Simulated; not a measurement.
# Dielectric response of RbCl (001) films

Aim: the electronic and static ε of rocksalt RbCl (001) from films of several thicknesses in a field.

Calculated with an electronic-structure code; plane-wave DFT, PBE, built-in PAW, in the first sound run; inputs show where later runs differ.

Report form: the programs' logs are mostly left out.

### 1. Set-up

The cell holds 6 atoms: 3 Rb and 3 Cl. Cell: a = 4.653 Å, b = 4.653 Å, c = 24.580 Å, α = 90.0°, β = 90.0°, γ = 90.0°. It derives from RbCl (rocksalt RbCl). Vacuum lies along c.

### 2. Relaxation, 6 atoms, units 3

The structure is relaxed first, because levels and dipoles at a surface follow the positions of the outer atoms.

input.yaml

```yaml
crystal:
  lattice:
    - [4.65276262, 0.0, 0.0]
    - [0.0, 4.65276262, 0.0]
    - [0.0, 0.0, 24.58]
  atoms:
    - { symbol: Rb, position: [0.5, 0.5, 0.3661513426] }
    - { symbol: Cl, position: [0.0, 0.0, 0.3661513426] }
    - { symbol: Rb, position: [0.0, 0.0, 0.5] }
    - { symbol: Cl, position: [0.5, 0.5, 0.5] }
    - { symbol: Rb, position: [0.5, 0.5, 0.6338486574] }
    - { symbol: Cl, position: [0.0, 0.0, 0.6338486574] }
kpoints:
  mp_grid: { grid: [6, 6, 1] }
hamiltonian:
  xc: pbe
scf:
  occupations: { method: fixed }
  convergence: { dr2_threshold: 1.0e-09 }
efield:
  axis: 3
  dipole_correction: true
  ramp_position: 0.97
  ramp_width: 0.06
relax:
  f_tol: 0.003
  max_steps: 100
output:
  write_potential: true
  write_density: true
  volumetric_format: npy
```

Started as:

```sh
$ dft run input.yaml --threads 4 --pin off --max-ram 8192MiB --backend cpu --events-out ev --progress --plain --runs-dir out
```

The job ended after 11 s (4 threads of Arm Neoverse V1, shared host; peak memory 0.74 GiB; 44 s of CPU time).

Step by step:

| step | energy less that of the first step (eV) | largest force component (eV/Å) |
| --- | --- | --- |
| 1 | 0.0000 | 0.0615 |
| 2 | -0.0033 | 0.0238 |
| 3 | -0.0045 | 0.0034 |
| 4 | -0.0045 | 0.0002 |

The run keeps the 8 symmetry operations that it works with, so distortions that break them were not tested.

The atoms that moved most (Å):

| atom | dx | dy | dz | length |
| --- | --- | --- | --- | --- |
| Cl2 | 0.000 | 0.000 | -0.064 | 0.064 |
| Cl6 | 0.000 | 0.000 | 0.064 | 0.064 |
| Rb5 | 0.000 | 0.000 | 0.043 | 0.043 |
| Rb1 | 0.000 | 0.000 | -0.043 | 0.043 |

The relaxed structure:

```xyz
6
Lattice="4.6528 0.0000 0.0000 0.0000 4.6528 0.0000 0.0000 0.0000 24.5800" Properties=species:S:1:pos:R:3
Rb    2.3264    2.3264    8.9566
Cl    0.0000    0.0000    8.9356
Rb    0.0000    0.0000   12.2900
Cl    2.3264    2.3264   12.2900
Rb    2.3264    2.3264   15.6234
Cl    0.0000    0.0000   15.6444
```

This step gave:

```yaml
gap_on_the_k_mesh: 4.758 eV
dipole_along_the_normal: 5.97e-8 e·Å
ionisation_energy_upper_face: 6.006 eV
electron_affinity_upper_face: 1.248 eV
```

Running mean over 3.29 Å of the planar mean; the ramp of the sawtooth is left out. The electron's electrostatic potential energy less the highest filled level by z:

z (Å), electron's electrostatic potential energy less the highest filled level (eV) and a bar:
```
      3.5       6.01 ##############################
      4.0       6.01 ##############################
      4.5       6.01 ##############################
      5.0       6.00 ##############################
      5.5       5.99 ##############################
      6.0       5.94 ##############################
      6.5       5.69 ############################
      7.0       4.54 ######################
      7.5       2.34 ##########
      8.0       0.90 ##
      8.5       0.54 
      9.0       0.48 
      9.5       0.48 
     10.0       0.55 #
     10.5       0.68 #
     11.0       0.62 #
     11.5       0.49 
     12.0       0.46 
     12.5       0.46 
     13.0       0.48 
     13.5       0.60 #
     14.0       0.69 #
     14.5       0.58 #
     15.0       0.48 
     15.5       0.48 
     16.0       0.53 
     16.5       0.79 ##
     17.0       2.03 ########
     17.5       4.23 ####################
     18.0       5.60 ############################
     18.5       5.92 ##############################
     19.0       5.99 ##############################
     19.5       6.00 ##############################
     20.0       6.00 ##############################
     20.5       6.01 ##############################
     21.0       6.01 ##############################
     21.5       6.01 ##############################
```

The relaxation took 4 steps and lowered the energy by 0.0045 eV; the largest force on the free atoms ends at 2.0e-4 eV/Å.

The gap is 4.76 eV, with the valence edge 6.01 eV and the conduction edge 1.25 eV under the upper vacuum level.

### 3. The relaxed film, single point, 6 atoms, units 3

The film was relaxed beforehand; a single point on the relaxed positions gives its levels and potential.

input.yaml, the sections that differ from step 2:

```yaml
crystal:
  lattice:
    - [4.65276262, 0.0, 0.0]
    - [0.0, 4.65276262, 0.0]
    - [0.0, 0.0, 24.58]
  atoms:
    - { symbol: Rb, position: [0.5, 0.5, 0.3643858279] }
    - { symbol: Cl, position: [0.0, 0.0, 0.363530366] }
    - { symbol: Rb, position: [0.0, 0.0, 0.5000000012] }
    - { symbol: Cl, position: [0.5, 0.5, 0.4999999992] }
    - { symbol: Rb, position: [0.5, 0.5, 0.635614173] }
    - { symbol: Cl, position: [0.0, 0.0, 0.6364696327] }
output:
  eigenvalues: true
  write_potential: true
  write_density: true
  volumetric_format: npy
# kpoints, hamiltonian, scf, efield: as in step 2
# relax: removed
```

The job ended after 4.4 s (4 threads; peak memory 0.75 GiB).

Numbers from this step:

- dipole along the normal: 3.80e-8 e·Å

Running mean over 3.29 Å of the planar mean; the ramp of the sawtooth is left out. Electron's electrostatic potential energy less the highest filled level against z:

z (Å), electron's electrostatic potential energy less the highest filled level (eV) and a bar:
```
      3.5       6.01 ##############################
      4.0       6.01 ##############################
      4.5       6.01 ##############################
      5.0       6.00 ##############################
      5.5       5.99 ##############################
      6.0       5.94 ##############################
      6.5       5.69 ############################
      7.0       4.54 ######################
      7.5       2.34 ##########
      8.0       0.90 ##
      8.5       0.54 
      9.0       0.48 
      9.5       0.48 
     10.0       0.55 #
     10.5       0.68 #
     11.0       0.62 #
     11.5       0.49 
     12.0       0.46 
     12.5       0.46 
     13.0       0.48 
     13.5       0.60 #
     14.0       0.69 #
     14.5       0.58 #
     15.0       0.48 
     15.5       0.48 
     16.0       0.53 
     16.5       0.79 ##
     17.0       2.03 ########
     17.5       4.23 ####################
     18.0       5.60 ############################
     18.5       5.92 ##############################
     19.0       5.99 ##############################
     19.5       6.00 ##############################
     20.0       6.00 ##############################
     20.5       6.01 ##############################
     21.0       6.01 ##############################
     21.5       6.01 ##############################
```

The gap is 4.76 eV, with the valence edge 6.01 eV and the conduction edge 1.25 eV under the upper vacuum level.

### 4. Atoms held, 6 atoms, units 3, field 0.05 V/Å

A sawtooth potential applies the field, turning back in the middle of the vacuum. With the dipole correction the typed value is the field outside the slab. The induced dipole is small, so the SCF threshold is tight.

input.yaml, as its differences from that of step 3:

```diff
@@ -18,3 +18,3 @@
   occupations: { method: fixed }
-  convergence: { dr2_threshold: 1.0e-09 }
+  convergence: { dr2_threshold: 1.0e-10 }
 efield:
@@ -24,4 +24,4 @@
   ramp_width: 0.06
+  amplitude: 0.05
 output:
-  eigenvalues: true
   write_potential: true
```

Run time: 5.1 s. Hardware: 4 threads; peak memory 0.75 GiB.

Numbers from this step:

```
gap on the k-mesh       : 4.660 eV
dipole along the normal : 0.03489 e·Å
```

The dipole is 0.0349 e·Å, and the gap on the mesh 4.660 eV.

### 5. Single point, 6 atoms, units 3, field -0.05 V/Å

input.yaml, as its differences from that of step 4:

```diff
@@ -24,3 +24,3 @@
   ramp_width: 0.06
-  amplitude: 0.05
+  amplitude: -0.05
 output:
```

Wall time 5.1 s (4 threads); peak memory 0.75 GiB; 19 s of CPU time.

The dipole is -0.0349 e·Å, and the gap on the mesh 4.660 eV.

### 6. Response with the atoms held, 6 atoms, units 3

This step: plane-wave DFT, PBE, built-in PAW; response to a field along the normal, atoms held.

The two fields give this film's response with the atoms held: the electronic part.

Numbers from this step:

```yaml
equivalent_conductor_thickness_p_eps_0ae: 5.833 Å
distance_between_the_outer_atoms: 6.709 Å
thickness: 9.87 Å
```

Local field over the applied field, running mean. From the potentials at -0.05 and 0.05 V/Å; running mean over 3.29 Å, taken twice. Local field over applied field against z:

| z (Å) | local field over applied field |
| --- | --- |
| 4.0 | 0.991 |
| 4.5 | 0.989 |
| 5.0 | 0.974 |
| 5.5 | 0.943 |
| 6.0 | 0.893 |
| 6.5 | 0.826 |
| 7.0 | 0.748 |
| 7.5 | 0.666 |
| 8.0 | 0.588 |
| 8.5 | 0.523 |
| 9.0 | 0.475 |
| 9.5 | 0.446 |
| 10.0 | 0.433 |
| 10.5 | 0.429 |
| 11.0 | 0.428 |
| 11.5 | 0.428 |
| 12.0 | 0.429 |
| 12.5 | 0.429 |
| 13.0 | 0.428 |
| 13.5 | 0.428 |
| 14.0 | 0.429 |
| 14.5 | 0.432 |
| 15.0 | 0.443 |
| 15.5 | 0.469 |
| 16.0 | 0.514 |
| 16.5 | 0.577 |
| 17.0 | 0.653 |
| 17.5 | 0.735 |
| 18.0 | 0.814 |
| 18.5 | 0.884 |
| 19.0 | 0.936 |
| 19.5 | 0.970 |
| 20.0 | 0.988 |
| 20.5 | 0.994 |

Electrons, planar mean, per unit field. Induced electron density against z:

z (Å), induced electron density (e/Å³ per V/Å) and a bar from the least value:
```
      4.0    0.00000 ###############
      4.5    0.00001 ###############
      5.0    0.00002 ###############
      5.5    0.00005 ###############
      6.0    0.00015 ################
      6.5    0.00041 #################
      7.0    0.00101 ###################
      7.5    0.00226 #########################
      8.0    0.00352 ##############################
      8.5    0.00163 ######################
      9.0   -0.00001 ###############
      9.5   -0.00235 #####
     10.0   -0.00298 ##
     10.5   -0.00064 ############
     11.0    0.00193 #######################
     11.5    0.00329 #############################
     12.0    0.00080 ##################
     12.5   -0.00050 #############
     13.0   -0.00310 ##
     13.5   -0.00231 #####
     14.0    0.00023 ################
     14.5    0.00268 ##########################
     15.0    0.00281 ###########################
     15.5    0.00021 ################
     16.0   -0.00119 ##########
     16.5   -0.00351 
     17.0   -0.00252 ####
     17.5   -0.00116 ##########
     18.0   -0.00047 #############
     18.5   -0.00018 ##############
     19.0   -0.00006 ###############
     19.5   -0.00002 ###############
     20.0   -0.00001 ###############
     20.5    0.00000 ###############
```

By hand: between -0.05 and 0.05 V/Å the dipole changes by 0.06979 e·Å, a slope of 0.6979 e·Å²/V. A perfect conductor of thickness t has p = ε₀AEt, so t = 180.95 × 0.6979 / 21.648 = 5.83 Å (e/ε₀ = 180.95 V·Å, A in Å²).

The induced dipole is that of a conductor 5.83 Å thick.

### 7. Field on, atoms free, 6 atoms, field 0.05 V/Å

This step: plane-wave DFT, PBE, built-in PAW.

Now the atoms may follow the field. A weak field makes forces of meV/Å to tens of meV/Å, so the force tolerance is set well below the usual one.

input.yaml, as its differences from that of step 5:

```diff
@@ -24,3 +24,6 @@
   ramp_width: 0.06
-  amplitude: -0.05
+  amplitude: 0.05
+relax:
+  f_tol: 0.0006
+  max_steps: 70
 output:
```

Run time: 12 s. Hardware: 4 threads; peak memory 0.73 GiB.

Step by step:

| step | energy less that of the first step (eV) | largest force component (eV/Å) |
| --- | --- | --- |
| 1 | 0.0000 | 0.0250 |
| 2 | -0.0005 | 0.0104 |
| 3 | -0.0006 | 0.0006 |
| 4 | -0.0006 | 0.0001 |

Forces are held to the 8 operations that the run works with; a distortion that breaks them can't arise in this run.

The atoms that moved most (Å):

| atom | dx | dy | dz | length |
| --- | --- | --- | --- | --- |
| Cl2 | 0.000 | 0.000 | -0.011 | 0.011 |
| Rb5 | 0.000 | 0.000 | 0.010 | 0.010 |
| Cl6 | 0.000 | 0.000 | -0.010 | 0.010 |
| Rb1 | 0.000 | 0.000 | 0.009 | 0.009 |

Final coordinates:

```xyz
6
Lattice="4.6528 0.0000 0.0000 0.0000 4.6528 0.0000 0.0000 0.0000 24.5800" Properties=species:S:1:pos:R:3
Rb    2.3264    2.3264    8.9659
Cl    0.0000    0.0000    8.9249
Rb    0.0000    0.0000   12.2930
Cl    2.3264    2.3264   12.2880
Rb    2.3264    2.3264   15.6337
Cl    0.0000    0.0000   15.6345
```

Numbers from this step:

* gap on the k-mesh: 4.738 eV
* dipole along the normal: 0.05699 e·Å

The relaxation took 4 steps and lowered the energy by 5.5e-4 eV; the largest force on the free atoms ends at 1.1e-4 eV/Å.

The dipole is 0.0570 e·Å, and the gap on the mesh 4.738 eV.

### 8. Relaxing in the field, 6 atoms, field -0.05 V/Å

The opposite sign, again from the field-free geometry; the difference of the two cancels what relaxes without a field.

input.yaml, as its differences from that of step 7:

```diff
@@ -24,3 +24,3 @@
   ramp_width: 0.06
-  amplitude: 0.05
+  amplitude: -0.05
 relax:
```

Run time: 12 s. Hardware: 4 threads; peak memory 0.73 GiB.

The steps of the relaxation:

| step | energy less that of the first step (eV) | largest force component (eV/Å) |
| --- | --- | --- |
| 1 | 0.0000 | 0.0250 |
| 2 | -0.0005 | 0.0104 |
| 3 | -0.0006 | 0.0006 |
| 4 | -0.0006 | 0.0001 |

Forces are held to the 8 operations that the run works with; a distortion that breaks them can't arise in this run.

The atoms that moved most (Å):

| atom | dx | dy | dz | length |
| --- | --- | --- | --- | --- |
| Cl6 | 0.000 | 0.000 | 0.011 | 0.011 |
| Rb1 | 0.000 | 0.000 | -0.010 | 0.010 |
| Cl2 | 0.000 | 0.000 | 0.010 | 0.010 |
| Rb5 | 0.000 | 0.000 | -0.009 | 0.009 |

Final coordinates:

```cif
data_structure
_symmetry_space_group_name_H-M 'P 1'
_symmetry_Int_Tables_number 1
_cell_length_a 4.6528
_cell_length_b 4.6528
_cell_length_c 24.5800
_cell_angle_alpha 90.000
_cell_angle_beta 90.000
_cell_angle_gamma 90.000
_cell_volume 532.11
loop_
_atom_site_label
_atom_site_type_symbol
_atom_site_fract_x
_atom_site_fract_y
_atom_site_fract_z
_atom_site_occupancy
Rb1 Rb 0.50000 0.50000 0.36397 1
Cl2 Cl 0.00000 0.00000 0.36393 1
Rb3 Rb 0.00000 0.00000 0.49988 1
Cl4 Cl 0.50000 0.50000 0.50008 1
Rb5 Rb 0.50000 0.50000 0.63524 1
Cl6 Cl 0.00000 0.00000 0.63690 1
```

The relaxation took 4 steps and lowered the energy by 5.5e-4 eV; the largest force on the free atoms ends at 1.0e-4 eV/Å.

The dipole is -0.0570 e·Å, and the gap on the mesh 4.738 eV.

### 9. Response with the atoms relaxed, 6 atoms, units 3

This step: plane-wave DFT, PBE, built-in PAW; response to a field along the normal, atoms relaxed.

The two relaxed runs give the static response.

This step gave:

```
equivalent conductor thickness p/(ε₀AE) : 9.527 Å
distance between the outer atoms        : 6.710 Å
```

Local field over the applied field, running mean. From the potentials at -0.05 and 0.05 V/Å; running mean over 3.29 Å, taken twice. The local field over applied field by z:

| z (Å) | local field over applied field |
| --- | --- |
| 4.0 | 0.991 |
| 4.5 | 0.985 |
| 5.0 | 0.963 |
| 5.5 | 0.955 |
| 6.0 | 0.854 |
| 6.5 | 0.698 |
| 7.0 | 0.547 |
| 7.5 | 0.392 |
| 8.0 | 0.249 |
| 8.5 | 0.108 |
| 9.0 | -0.0248 |
| 9.5 | 0.0170 |
| 10.0 | 0.0563 |
| 10.5 | 0.106 |
| 11.0 | 0.160 |
| 11.5 | 0.205 |
| 12.0 | 0.268 |
| 12.5 | 0.279 |
| 13.0 | 0.211 |
| 13.5 | 0.168 |
| 14.0 | 0.114 |
| 14.5 | 0.0633 |
| 15.0 | 0.0253 |
| 15.5 | -0.0256 |
| 16.0 | 0.0788 |
| 16.5 | 0.228 |
| 17.0 | 0.368 |
| 17.5 | 0.522 |
| 18.0 | 0.674 |
| 18.5 | 0.827 |
| 19.0 | 0.949 |
| 19.5 | 0.961 |
| 20.0 | 0.983 |
| 20.5 | 0.993 |

The induced dipole is that of a conductor 9.53 Å thick.

### 10. Relaxation, 10 atoms, units 5

This step: plane-wave DFT, PBE, built-in PAW.

System of this step: RbCl (001), 5 units. The cell holds 10 atoms: 5 Rb and 5 Cl. Its edges and angles: a = 4.653 Å, b = 4.653 Å, c = 31.160 Å, α = 90.0°, β = 90.0°, γ = 90.0°. It derives from RbCl (rocksalt RbCl). Vacuum lies along c.

The next thickness, treated alike, so that differences show the interior and the faces cancel.

input.yaml

```yaml
crystal:
  lattice:
    - [4.65276262, 0.0, 0.0]
    - [0.0, 4.65276262, 0.0]
    - [0.0, 0.0, 31.16]
  atoms:
    - { symbol: Rb, position: [0.5, 0.5, 0.2888318357] }
    - { symbol: Cl, position: [0.0, 0.0, 0.2888318357] }
    - { symbol: Rb, position: [0.0, 0.0, 0.3944159178] }
    - { symbol: Cl, position: [0.5, 0.5, 0.3944159178] }
    - { symbol: Rb, position: [0.5, 0.5, 0.5] }
    - { symbol: Cl, position: [0.0, 0.0, 0.5] }
    - { symbol: Rb, position: [0.0, 0.0, 0.6055840822] }
    - { symbol: Cl, position: [0.5, 0.5, 0.6055840822] }
    - { symbol: Rb, position: [0.5, 0.5, 0.7111681643] }
    - { symbol: Cl, position: [0.0, 0.0, 0.7111681643] }
kpoints:
  mp_grid: { grid: [6, 6, 1] }
hamiltonian:
  xc: pbe
scf:
  occupations: { method: fixed }
  convergence: { dr2_threshold: 1.0e-09 }
efield:
  axis: 3
  dipole_correction: true
  ramp_position: 0.97
  ramp_width: 0.06
relax:
  f_tol: 0.003
  max_steps: 100
output:
  write_potential: true
  write_density: true
  volumetric_format: npy
```

The job ended after 27 s (4 threads; peak memory 1.1 GiB; 1.7 min of CPU time).

Relaxation path:

| step | energy less that of the first step (eV) | largest force component (eV/Å) |
| --- | --- | --- |
| 1 | 0.0000 | 0.0590 |
| 2 | -0.0100 | 0.0239 |
| 3 | -0.0135 | 0.0041 |
| 4 | -0.0135 | 0.0007 |

Forces are held to the 8 operations that the run works with; a distortion that breaks them can't arise in this run.

The atoms that moved most (Å):

| atom | dx | dy | dz | length |
| --- | --- | --- | --- | --- |
| Cl10 | 0.000 | 0.000 | 0.144 | 0.144 |
| Cl2 | 0.000 | 0.000 | -0.144 | 0.144 |
| Rb1 | 0.000 | 0.000 | -0.123 | 0.123 |
| Rb9 | 0.000 | 0.000 | 0.123 | 0.123 |
| Rb3 | 0.000 | 0.000 | -0.084 | 0.084 |
| Rb7 | 0.000 | 0.000 | 0.084 | 0.084 |
| Cl8 | 0.000 | 0.000 | 0.083 | 0.083 |
| Cl4 | 0.000 | 0.000 | -0.083 | 0.083 |

The relaxation took 4 steps and lowered the energy by 0.014 eV; the largest force on the free atoms ends at 7.2e-4 eV/Å.

The gap is 4.78 eV, with the valence edge 6.01 eV and the conduction edge 1.23 eV under the upper vacuum level.

### 11. The relaxed film, single point, 10 atoms, units 5

input.yaml, the sections that differ from step 10:

```yaml
crystal:
  lattice:
    - [4.65276262, 0.0, 0.0]
    - [0.0, 4.65276262, 0.0]
    - [0.0, 0.0, 31.16]
  atoms:
    - { symbol: Rb, position: [0.5, 0.5, 0.2848786393] }
    - { symbol: Cl, position: [0.0, 0.0, 0.2842055993] }
    - { symbol: Rb, position: [0.0, 0.0, 0.3917251206] }
    - { symbol: Cl, position: [0.5, 0.5, 0.3917634696] }
    - { symbol: Rb, position: [0.5, 0.5, 0.4999999935] }
    - { symbol: Cl, position: [0.0, 0.0, 0.5000000032] }
    - { symbol: Rb, position: [0.0, 0.0, 0.6082748663] }
    - { symbol: Cl, position: [0.5, 0.5, 0.6082365445] }
    - { symbol: Rb, position: [0.5, 0.5, 0.7151213548] }
    - { symbol: Cl, position: [0.0, 0.0, 0.7157944089] }
output:
  eigenvalues: true
  write_potential: true
  write_density: true
  volumetric_format: npy
  elf: true
# kpoints, hamiltonian, scf, efield: as in step 10
# relax: removed
```

Elapsed: 10 s, on 4 threads; peak memory 1.1 GiB.

The gap is 4.78 eV, with the valence edge 6.01 eV and the conduction edge 1.23 eV under the upper vacuum level.

### 12. Single point, 10 atoms, units 5, field 0.05 V/Å

input.yaml, as its differences from that of step 11:

```diff
@@ -22,3 +22,3 @@
   occupations: { method: fixed }
-  convergence: { dr2_threshold: 1.0e-09 }
+  convergence: { dr2_threshold: 1.0e-10 }
 efield:
@@ -28,4 +28,4 @@
   ramp_width: 0.06
+  amplitude: 0.05
 output:
-  eigenvalues: true
   write_potential: true
@@ -33,2 +33 @@
   volumetric_format: npy
-  elf: true
```

It took 12 s on 4 threads; peak memory 1.1 GiB.

The dipole is 0.0577 e·Å, and the gap on the mesh 4.537 eV.

### 13. Atoms held, 10 atoms, units 5, field -0.05 V/Å

input.yaml, as its differences from that of step 12:

```diff
@@ -28,3 +28,3 @@
   ramp_width: 0.06
-  amplitude: 0.05
+  amplitude: -0.05
 output:
```

Elapsed: 12 s, on 4 threads; peak memory 1.1 GiB.

The dipole is -0.0577 e·Å, and the gap on the mesh 4.537 eV.

[end of part 1 of 3]

[Logs are printed without paths, hosts, clocks, repeated set-up lines and the standing remarks that a program may print on its own settings, such as how far it seeks lower states.]

[Hosts, paths, dates, database ids (printed as entryN), source tags and the programs' standing remarks are cut or masked in the printed files.]

[Maps of the electrostatic potential energy from the program leave out the sawtooth potential of an applied field or a dipole correction, so their vacuum need not be flat; planar profiles and work functions include it.]
